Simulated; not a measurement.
```xyz
8
Lattice="5.564 0.000 0.000 0.000 5.564 0.000 0.000 0.000 5.564" Properties=species:S:1:pos:R:3 pbc="T T T" subject="Mg3FeS4: relaxing a made-up structure" method="DFT, PBEsol, plane-wave PAW, files of the set soft_1, scalar-relativistic, ferromagnetic start, cell and ions relaxed at zero pressure; PAW set soft_1 (and 1 further level or step)" program="unnamed code" settings_of_one_run="cutoff 420 eV, 5×5×5 k-mesh, Fermi-Dirac occupations, smearing width 0.05 eV, collinear spin, PAW set soft 1, starting moments 3 0 0 0 0 0 0 0 μB" cost="2 runs, 68 s in all on 4 threads of Arm Neoverse V1, shared host (the runs of this entry)" notes="The run is spin-polarised, with a total moment of 4.00 μB a cell (absolute 4.02). Bands cross the Fermi level, so it is a metal or semimetal at this level. Semilocal functionals can close a small real gap, so this isn’t settled for compounds with anions." space_group_relaxed="P-43m" conventional_cell="a = 5.564, b = 5.564, c = 5.564 Å; α = 90.0°, β = 90.0°, γ = 90.0°" volume_per_atom="21.53 Å³ (guess 20.09)" total_moment="4.00 μB in the cell of 8 atoms"
Fe    0.000    0.000    0.000
S     1.335    1.335    1.335
S     1.335    4.229    4.229
S     4.229    1.335    4.229
S     4.229    4.229    1.335
Mg    0.000    2.782    2.782
Mg    2.782    0.000    2.782
Mg    2.782    2.782    0.000
```

[Logs are printed without paths, hosts, clocks, repeated set-up lines and the standing remarks that a program may print on its own settings, such as how far it seeks lower states.]

[Hosts, paths, dates, database ids (printed as entryN), source tags and the programs' standing remarks are cut or masked in the printed files.]
